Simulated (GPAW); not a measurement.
## Work function of OH/W(110) at several levels

Wanted: work functions and dipole of OH/W(110), with the cost of each level.

Main program and level: GPAW 26.7.0; GPAW, PAW setups; slab in vacuum, relaxation, in the first sound run; inputs show where later runs differ.

### 1. The starting structure

The cell holds 6 atoms: 4 W, 1 O and 1 H. Its edges and angles: a = 2.737 Å, b = 2.737 Å, c = 27.383 Å, α = 90.0°, β = 90.0°, γ = 70.5°. Vacuum lies along c.

As a file:

```
W O H
1.0
     2.23446   -1.58000    0.00000
     2.23446    1.58000    0.00000
     0.00000    0.00000   27.38329
W O H
4 1 1
Direct
  0.00000 0.00000 0.32867
  0.50000 0.50000 0.41027
  0.00000 0.00000 0.49187
  0.50000 0.50000 0.57347
  0.84000 0.84000 0.63554
  0.84000 0.84000 0.67133
```

### 2. Relaxation

Forces are removed first; all later runs use this geometry. The lowest 2 atoms are held at bulk positions and keep their forces.

run.py reads:

```python
import json
import numpy as np
from ase import Atoms
from ase.constraints import FixAtoms
from ase.optimize import BFGS
from gpaw import GPAW, PW

slab = Atoms(
    ['W', 'W', 'W', 'W', 'O', 'H'],
    positions=[
        [0.00000, 0.00000, 9.00000],
        [2.23446, -0.00000, 11.23446],
        [0.00000, 0.00000, 13.46891],
        [2.23446, -0.00000, 15.70337],
        [3.75389, -0.00000, 17.40329],
        [3.75389, -0.00000, 18.38329]],
    cell=[[2.23446, -1.58, 0.0], [2.23446, 1.58, 0.0], [0.0, 0.0, 27.38329]],
    pbc=[True, True, False])

slab.calc = GPAW(mode=PW(500), xc='PBE', kpts={'size': (12, 12, 1), 'gamma': True},
                 occupations={'name': 'fermi-dirac', 'width': 0.1}, nbands='160%',
                 convergence={'density': 1e-05}, maxiter=200,
                 poissonsolver={'dipolelayer': 'xy'},
                 symmetry={'tolerance': 1e-3, 'extra_ids': [1, 1, 0, 0, 0, 0]}, txt='slab.txt')
result = {}
slab.set_constraint(FixAtoms([0, 1]))
path = []
opt = BFGS(slab, maxstep=0.2)
opt.attach(lambda: path.append((slab.get_potential_energy(), slab.positions.tolist(), slab.get_forces().tolist())))
result['relaxed'] = bool(opt.run(fmax=0.03, steps=40))
result['path'] = path
energy = slab.get_potential_energy()
fermi = slab.calc.get_fermi_level()
v = slab.calc.get_electrostatic_potential().mean((0, 1)) - fermi
n = slab.calc.get_pseudo_density().mean((0, 1))
L = slab.cell[2, 2]
z = np.arange(len(v)) * L / len(v)
low, high = slab.positions[:, 2].min(), slab.positions[:, 2].max()
below, above = np.interp([low - 6.8, high + 6.8], z, v)
slopes = [np.interp(x, z, np.gradient(v, z)) for x in (low - 6.8, high + 6.8)]
eps = np.array([[slab.calc.get_eigenvalues(k, s) for k in range(len(slab.calc.get_ibz_k_points()))]
                for s in range(slab.calc.get_number_of_spins())]) - fermi
top, bottom = eps[eps < 0].max(), eps[eps > 0].min()
dipole = slab.get_dipole_moment()[2]
print(f'energy {energy:.4f} eV, Fermi level {fermi:.4f} eV, dipole {dipole:.5f} e A')
print(f'potential 6.8 A off the faces, from the Fermi level: lower {below:.4f} eV, upper {above:.4f} eV')
print(f'slope of the potential there: lower {slopes[0]:.5f}, upper {slopes[1]:.5f} eV/A')
print(f'nearest levels on the mesh: {top:.4f} and {bottom:.4f} eV')
print('magnetic moment', round(slab.get_magnetic_moment(), 3))
result.update(energy=energy, fermi=fermi, dipole=dipole, below=below, above=above, slopes=slopes, edges=[top, bottom],
              z=z.tolist(), v=v.tolist(), n=n.tolist(), positions=slab.positions.tolist(),
              forces=slab.get_forces(apply_constraint=False).tolist(), moments=slab.get_magnetic_moments().tolist())
json.dump(result, open('result.json', 'w'))
```

On the command line:

```sh
> OMP_NUM_THREADS=1 OPENBLAS_NUM_THREADS=1 python run.py
```

Output:

```text
Step          Energy          fmax
BFGS:    0      -54.335033        2.094953
BFGS:    1      -54.436645        1.485199
BFGS:    2      -54.568508        1.208178
BFGS:    3      -54.595247        0.696389
BFGS:    4      -54.616432        0.457718
BFGS:    5      -54.625262        0.440067
BFGS:    6      -54.633856        0.328162
BFGS:    7      -54.637439        0.374619
BFGS:    8      -54.649293        0.504395
BFGS:    9      -54.658134        0.578652
BFGS:   10      -54.668088        0.372083
BFGS:   11      -54.671839        0.252285
BFGS:   12      -54.674049        0.235882
BFGS:   13      -54.676499        0.188893
BFGS:   14      -54.678697        0.172646
BFGS:   15      -54.679854        0.129650
[...]
BFGS:   26      -54.683396        0.039843
BFGS:   27      -54.683435        0.030438
BFGS:   28      -54.683474        0.037390
BFGS:   29      -54.683529        0.038430
BFGS:   30      -54.683574        0.073089
BFGS:   31      -54.683738        0.052110
BFGS:   32      -54.683955        0.037428
BFGS:   33      -54.684150        0.013046
energy -54.6370 eV, Fermi level 3.1835 eV, dipole 0.11283 e A
potential 6.8 A off the faces, from the Fermi level: lower 4.9045 eV, upper 2.0172 eV
slope of the potential there: lower 0.00024, upper 0.00102 eV/A
nearest levels on the mesh: -0.0551 and 0.0065 eV
magnetic moment 0.0
```

The job ended after 2.3 h (1 thread of Arm Neoverse V1, shared host; peak memory 0.42 GiB).

The steps of the relaxation (22 of 34):

```
step  energy less that of the first step (eV)  largest force (eV/Å)
   1                                   0.0000                2.0950
   3                                  -0.2266                1.2082
   4                                  -0.2523                0.6964
   6                                  -0.2818                0.4401
   7                                  -0.2907                0.3282
   9                                  -0.3070                0.5044
  10                                  -0.3163                0.5787
  12                                  -0.3302                0.2523
  14                                  -0.3354                0.1889
  15                                  -0.3382                0.1726
  17                                  -0.3402                0.0698
  18                                  -0.3403                0.0396
  20                                  -0.3404                0.0469
  21                                  -0.3406                0.0592
  23                                  -0.3421                0.1006
  25                                  -0.3441                0.0862
  26                                  -0.3448                0.0470
  28                                  -0.3449                0.0304
  29                                  -0.3448                0.0374
  31                                  -0.3445                0.0731
  32                                  -0.3449                0.0521
  34                                  -0.3459                0.0130
```

The atoms that moved most (Å):

| atom | dx | dy | dz | length |
| --- | --- | --- | --- | --- |
| H6 | -0.342 | 0.000 | -0.254 | 0.426 |
| O5 | 0.090 | 0.000 | -0.162 | 0.186 |
| W4 | 0.103 | 0.000 | 0.015 | 0.104 |
| W3 | 0.017 | 0.000 | 0.036 | 0.040 |

The relaxed structure:

```
W O H
1.0
     2.23446   -1.58000    0.00000
     2.23446    1.58000    0.00000
     0.00000    0.00000   27.38329
W O H
4 1 1
Direct
  0.00000 0.00000 0.32867
  0.50000 0.50000 0.41027
  0.00376 0.00376 0.49318
  0.52312 0.52312 0.57403
  0.86005 0.86005 0.62961
  0.76349 0.76349 0.66206
```

This step gave:

* dipole along the normal: 0.1128 e·Å
* levels nearest the Fermi level on the mesh: -0.05515, 0.006499 eV from the Fermi level
* upper work function: 2.017 eV
* lower work function: 4.904 eV

The electrostatic potential energy of an electron (without an applied field's), less the Fermi level, planar mean oscillates, so the rows of the table below give means over windows of 2.28 Å about each position, cut where the curve ends. Its maxima inside the range that stand out by 2 % of the span (Å: eV): 3.0: 4.90, 10.1: -2.74, 12.4: -2.56, 14.6: -3.06, 16.7: -5.44. Its minima: 9.0: -29.3, 11.2: -29.8, 13.5: -29.8, 15.7: -30.2, 17.2: -12.4.

Table of electrostatic potential energy of an electron (without an applied field's), less the Fermi level, planar mean by z; means over each step:

z (Å), electrostatic potential energy of an electron (without an applied field's), less the Fermi level, planar mean (eV) and a bar from the least value:
```
     1.14        4.8 ##############################
     3.42        4.9 ##############################
     5.70        4.8 ##############################
     7.98       -6.9 ############
    10.26      -14.9 #
    12.54      -14.5 #
    14.82      -15.4 
    17.10       -8.4 ##########
    19.38        1.2 ########################
    21.66        2.0 ##########################
    23.94        2.0 ##########################
    26.22        2.1 ##########################
```

The pseudo valence density, planar mean oscillates, so the rows of the table below give means over windows of 2.28 Å about each position, cut where the curve ends. Its maxima inside the range that stand out by 2 % of the span (Å: e/Å³): 8.9: 1.84, 11.2: 1.85, 13.5: 1.85, 15.8: 1.85, 17.3: 1.02. Its minima: 10.1: 0.357, 12.4: 0.336, 14.6: 0.368, 16.5: 0.458.

Table of pseudo valence density, planar mean by z; means over each step:

z (Å), pseudo valence density, planar mean (e/Å³) and a bar:
```
     3.42       0.00 
     5.70       0.00 
     7.98       0.53 #################
    10.26       0.90 #############################
    12.54       0.88 #############################
    14.82       0.92 ##############################
    17.10       0.67 ######################
    19.38       0.02 #
    21.66       0.00 
    23.94       0.00
```

The relaxation lowered the energy of the cell by 0.346 eV (energies extrapolated to zero smearing; the optimiser's log prints free energies). The largest force left on a free atom is 0.013 eV/Å.

### 3. The slab's potential

With the geometry fixed, the planar mean of the potential gives the vacuum level on each side.

This step: GPAW, PAW setups; slab in vacuum (GPAW 26.7.0).

Changes to run.py since step 2:

```diff
@@ -3,4 +3,2 @@
 from ase import Atoms
-from ase.constraints import FixAtoms
-from ase.optimize import BFGS
 from gpaw import GPAW, PW
@@ -12,6 +10,6 @@
         [2.23446, -0.00000, 11.23446],
-        [0.00000, 0.00000, 13.46891],
-        [2.23446, -0.00000, 15.70337],
-        [3.75389, -0.00000, 17.40329],
-        [3.75389, -0.00000, 18.38329]],
+        [0.01681, 0.00000, 13.50503],
+        [2.33777, -0.00000, 15.71875],
+        [3.84348, -0.00000, 17.24081],
+        [3.41195, -0.00000, 18.12928]],
     cell=[[2.23446, -1.58, 0.0], [2.23446, 1.58, 0.0], [0.0, 0.0, 27.38329]],
@@ -23,10 +21,4 @@
                  poissonsolver={'dipolelayer': 'xy'},
-                 symmetry={'tolerance': 1e-3, 'extra_ids': [1, 1, 0, 0, 0, 0]}, txt='slab.txt')
+                 symmetry={'tolerance': 1e-3}, txt='slab.txt')
 result = {}
-slab.set_constraint(FixAtoms([0, 1]))
-path = []
-opt = BFGS(slab, maxstep=0.2)
-opt.attach(lambda: path.append((slab.get_potential_energy(), slab.positions.tolist(), slab.get_forces().tolist())))
-result['relaxed'] = bool(opt.run(fmax=0.03, steps=40))
-result['path'] = path
 energy = slab.get_potential_energy()
```

Output:

```text
energy -54.6370 eV, Fermi level 3.1834 eV, dipole 0.11281 e A
potential 6.8 A off the faces, from the Fermi level: lower 4.9043 eV, upper 2.0174 eV
slope of the potential there: lower 0.00024, upper 0.00102 eV/A
nearest levels on the mesh: -0.0551 and 0.0065 eV
magnetic moment 0.0
```

Wall time 5.7 min (1 thread); peak memory 0.41 GiB.

This step gave:

| Quantity | Value |
| --- | --- |
| levels nearest the Fermi level on the mesh | -0.05513, 0.006542 eV from the Fermi level |

The electrostatic potential energy of an electron (without an applied field's), less the Fermi level, planar mean oscillates, so the rows of the table below give means over windows of 2.28 Å about each position, cut where the curve ends. Its maxima inside the range that stand out by 2 % of the span (Å: eV): 3.0: 4.90, 10.1: -2.74, 12.4: -2.56, 14.6: -3.06, 16.7: -5.44. Its minima: 9.0: -29.3, 11.2: -29.8, 13.5: -29.8, 15.7: -30.2, 17.2: -12.4.

Table of electrostatic potential energy of an electron (without an applied field's), less the Fermi level, planar mean by z; means over each step:

```
z (Å)  electrostatic potential energy of an electron (without an applied field's), less the Fermi level, planar mean (eV)
 1.14                                                                                                                4.78
 3.42                                                                                                                4.90
 5.70                                                                                                                4.83
 7.98                                                                                                               -6.93
10.26                                                                                                               -14.9
12.54                                                                                                               -14.5
14.82                                                                                                               -15.4
17.10                                                                                                               -8.42
19.38                                                                                                                1.19
21.66                                                                                                                1.99
23.94                                                                                                                2.02
26.22                                                                                                                2.09
```

The pseudo valence density, planar mean oscillates, so the rows of the table below give means over windows of 2.28 Å about each position, cut where the curve ends. Its maxima inside the range that stand out by 2 % of the span (Å: e/Å³): 8.9: 1.84, 11.2: 1.85, 13.5: 1.85, 15.8: 1.85, 17.3: 1.02. Its minima: 10.1: 0.357, 12.4: 0.336, 14.6: 0.368, 16.5: 0.458.

Pseudo valence density, planar mean against z; means over each step:

z (Å), pseudo valence density, planar mean (e/Å³) and a bar:
```
     3.42       0.00 
     5.70       0.00 
     7.98       0.53 #################
    10.26       0.90 #############################
    12.54       0.88 #############################
    14.82       0.92 ##############################
    17.10       0.67 ######################
    19.38       0.02 #
    21.66       0.00 
    23.94       0.00
```

Force by atom:

```csv
atom,x (eV/Å),y (eV/Å),z (eV/Å),size
W1,-0.012,0.000,0.368,0.368
W2,0.028,0.000,-0.322,0.323
W3,-0.005,0.000,0.000,0.005
W4,-0.001,0.000,-0.004,0.004
O5,-0.013,0.000,0.002,0.013
H6,0.005,0.000,-0.006,0.007
```

The potential is flat to 0.001 eV/Å where it is read, so the vacuum is wide enough.

### 4. OptPBE vdW: xc = "optPBE-vdW"

The same geometry under optPBE-vdW, to see how far the functional moves the levels against the vacuum (the van der Waals functionals take revPBE setups).

Changes to run.py since step 3:

```diff
@@ -17,3 +17,3 @@
 
-slab.calc = GPAW(mode=PW(500), xc='PBE', kpts={'size': (12, 12, 1), 'gamma': True},
+slab.calc = GPAW(mode=PW(500), xc='optPBE-vdW', kpts={'size': (12, 12, 1), 'gamma': True},
                  occupations={'name': 'fermi-dirac', 'width': 0.1}, nbands='160%',
```

Output:

```text
energy -123.7524 eV, Fermi level 3.0046 eV, dipole 0.10312 e A
potential 6.8 A off the faces, from the Fermi level: lower 5.0614 eV, upper 2.4230 eV
slope of the potential there: lower 0.00024, upper 0.00110 eV/A
nearest levels on the mesh: -0.0096 and 0.0106 eV
magnetic moment 0.0
```

Wall time 8.3 min (1 thread); peak memory 0.58 GiB.

Numbers from this step:

```yaml
dipole_along_the_normal: 0.1031 e·Å
levels_nearest_the_fermi_level_on_the_mesh: -0.009583, 0.01062 eV from the Fermi level
upper_work_function: 2.423 eV
lower_work_function: 5.061 eV
```

The electrostatic potential energy of an electron (without an applied field's), less the Fermi level, planar mean oscillates, so the rows of the table below give means over windows of 2.28 Å about each position, cut where the curve ends. Its maxima inside the range that stand out by 2 % of the span (Å: eV): 2.7: 5.06, 10.1: -2.81, 12.4: -2.63, 14.6: -3.12, 16.7: -5.39. Its minima: 9.0: -29.2, 11.2: -29.7, 13.5: -29.7, 15.7: -30.1, 17.2: -12.2.

The electrostatic potential energy of an electron (without an applied field's), less the Fermi level, planar mean by z; means over each step:

z (Å), electrostatic potential energy of an electron (without an applied field's), less the Fermi level, planar mean (eV) and a bar from the least value:
```
     1.14        5.0 ##############################
     3.42        5.1 ##############################
     5.70        5.0 ##############################
     7.98       -6.9 ############
    10.26      -14.9 #
    12.54      -14.5 #
    14.82      -15.4 
    17.10       -8.3 ##########
    19.38        1.5 #########################
    21.66        2.4 ##########################
    23.94        2.4 ##########################
    26.22        2.5 ##########################
```

The pseudo valence density, planar mean oscillates, so the rows of the table below give means over windows of 2.28 Å about each position, cut where the curve ends. Its maxima inside the range that stand out by 2 % of the span (Å: e/Å³): 8.9: 1.84, 11.2: 1.86, 13.5: 1.86, 15.8: 1.85, 17.3: 1.02. Its minima: 10.1: 0.354, 12.4: 0.333, 14.6: 0.365, 16.5: 0.455.

Table of pseudo valence density, planar mean by z; means over each step:

```
z (Å)  pseudo valence density, planar mean (e/Å³)
 3.42                                      1.5e-5
 5.70                                     0.00262
 7.98                                       0.527
10.26                                       0.901
12.54                                       0.876
14.82                                       0.918
17.10                                       0.664
19.38                                      0.0238
21.66                                      3.5e-4
23.94                                      1.8e-5
```

Force by atom:

| atom | x (eV/Å) | y (eV/Å) | z (eV/Å) | size |
| --- | --- | --- | --- | --- |
| W1 | -0.011 | 0.000 | 0.073 | 0.074 |
| W2 | 0.027 | 0.000 | -0.306 | 0.307 |
| W3 | -0.006 | 0.000 | -0.021 | 0.021 |
| W4 | -0.045 | 0.000 | 0.059 | 0.075 |
| O5 | 0.019 | 0.000 | 0.187 | 0.188 |
| H6 | 0.019 | 0.000 | 0.065 | 0.067 |

The upper face's work function is 2.423 eV, against 2.017 eV in the first plane-wave PBE run at this geometry.

### 5. Self-consistent run: xc = "revPBE"

The same geometry under revPBE, to see how far the functional moves the levels against the vacuum.

Changes to run.py since step 4:

```diff
@@ -17,3 +17,3 @@
 
-slab.calc = GPAW(mode=PW(500), xc='optPBE-vdW', kpts={'size': (12, 12, 1), 'gamma': True},
+slab.calc = GPAW(mode=PW(500), xc='revPBE', kpts={'size': (12, 12, 1), 'gamma': True},
                  occupations={'name': 'fermi-dirac', 'width': 0.1}, nbands='160%',
```

Output:

```text
energy -52.4917 eV, Fermi level 3.3048 eV, dipole 0.11581 e A
potential 6.8 A off the faces, from the Fermi level: lower 4.7925 eV, upper 1.8287 eV
slope of the potential there: lower 0.00023, upper 0.00119 eV/A
nearest levels on the mesh: -0.0589 and 0.0110 eV
magnetic moment 0.0
```

Wall time 10 min (1 thread); peak memory 0.41 GiB.

Numbers from this step:

| Quantity | Value |
| --- | --- |
| dipole along the normal | 0.1158 e·Å |
| levels nearest the Fermi level on the mesh | -0.05890, 0.01096 eV from the Fermi level |
| upper work function | 1.829 eV |
| lower work function | 4.792 eV |

The upper face's work function is 1.829 eV, against 2.017 eV in the first plane-wave PBE run at this geometry.

### 6. Self-consistent run: xc = "RPBE"

The same geometry under RPBE, to see how far the functional moves the levels against the vacuum.

Changes to run.py since step 5:

```diff
@@ -17,3 +17,3 @@
 
-slab.calc = GPAW(mode=PW(500), xc='revPBE', kpts={'size': (12, 12, 1), 'gamma': True},
+slab.calc = GPAW(mode=PW(500), xc='RPBE', kpts={'size': (12, 12, 1), 'gamma': True},
                  occupations={'name': 'fermi-dirac', 'width': 0.1}, nbands='160%',
```

Output:

```text
energy -52.0560 eV, Fermi level 3.3088 eV, dipole 0.11371 e A
potential 6.8 A off the faces, from the Fermi level: lower 4.7769 eV, upper 1.8668 eV
slope of the potential there: lower 0.00023, upper 0.00118 eV/A
nearest levels on the mesh: -0.0581 and 0.0095 eV
magnetic moment 0.0
```

It took 8.2 min on 1 thread; peak memory 0.41 GiB.

This step gave:

* dipole along the normal: 0.1137 e·Å
* levels nearest the Fermi level on the mesh: -0.05806, 0.009480 eV from the Fermi level
* upper work function: 1.867 eV
* lower work function: 4.777 eV

The upper face's work function is 1.867 eV, against 2.017 eV in the first plane-wave PBE run at this geometry.

(Continued in part 2 of 2.)

[Logs are printed without paths, hosts, clocks, repeated set-up lines and the standing remarks that a program may print on its own settings, such as how far it seeks lower states.]

[Hosts, paths, dates, database ids (printed as entryN), source tags and the programs' standing remarks are cut or masked in the printed files.]
